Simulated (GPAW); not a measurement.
Entries from a set of simulations; values are calculated unless marked as measured.

```
honeycomb AsSb monolayer: simulated STM images
1.0
     3.85833    0.00000    0.00000
    -1.92917    3.34142    0.00000
     0.00000    0.00000   19.51210
Sb As
1 1
Direct
  0.66667 0.33333 0.46125
  0.33333 0.66667 0.53875
# method: GPAW, PAW setups; slab in vacuum (and 1 further level or step)
# program: GPAW 26.7.0
# settings of one run: mode pw, cutoff 400 eV, PBE, k mesh (9, 9), fermi-dirac smearing, smearing width 0.05 eV, nbands 160, dipole on, probe 6.8 Å, height 3.5 Å, vac 9 Å, STM (-0.5, 0.5) V
# cost: 2 runs, 1.7 min in all on 1 thread of Intel Xeon at 2.60GHz (Ice Lake), shared host (the runs of this entry)
# notes: The levels nearest the Fermi level on the mesh lie 1.49 eV apart, so the slab is gapped there: the smearing puts the Fermi level inside the gap, and from either face the ionisation energy is the work function plus 0.72 eV. Both are Kohn-Sham levels on the mesh, and semilocal gaps are too small, so the affinity tends to come out too large and the ionisation energy too small. The relaxation of atoms and cell ran in a fully periodic cell without the dipole layer, so the atoms of this polar layer felt a small spurious field. The layer’s cell and atoms come from the relaxation; spin-orbit coupling and temperature are left out.
# work function, upper and lower face (Fermi level placed in the gap by the smearing): 4.609 and 4.271 eV
# ionisation energy from the upper face (highest filled level on the mesh): 5.33 eV
# electron affinity from the upper face (lowest empty Kohn-Sham level on the mesh): 3.84 eV
# dipole along the normal: -0.0242 e Å
```

[Logs are printed without paths, hosts, clocks, repeated set-up lines and the standing remarks that a program may print on its own settings, such as how far it seeks lower states.]

[Hosts, paths, dates, database ids (printed as entryN), source tags and the programs' standing remarks are cut or masked in the printed files.]
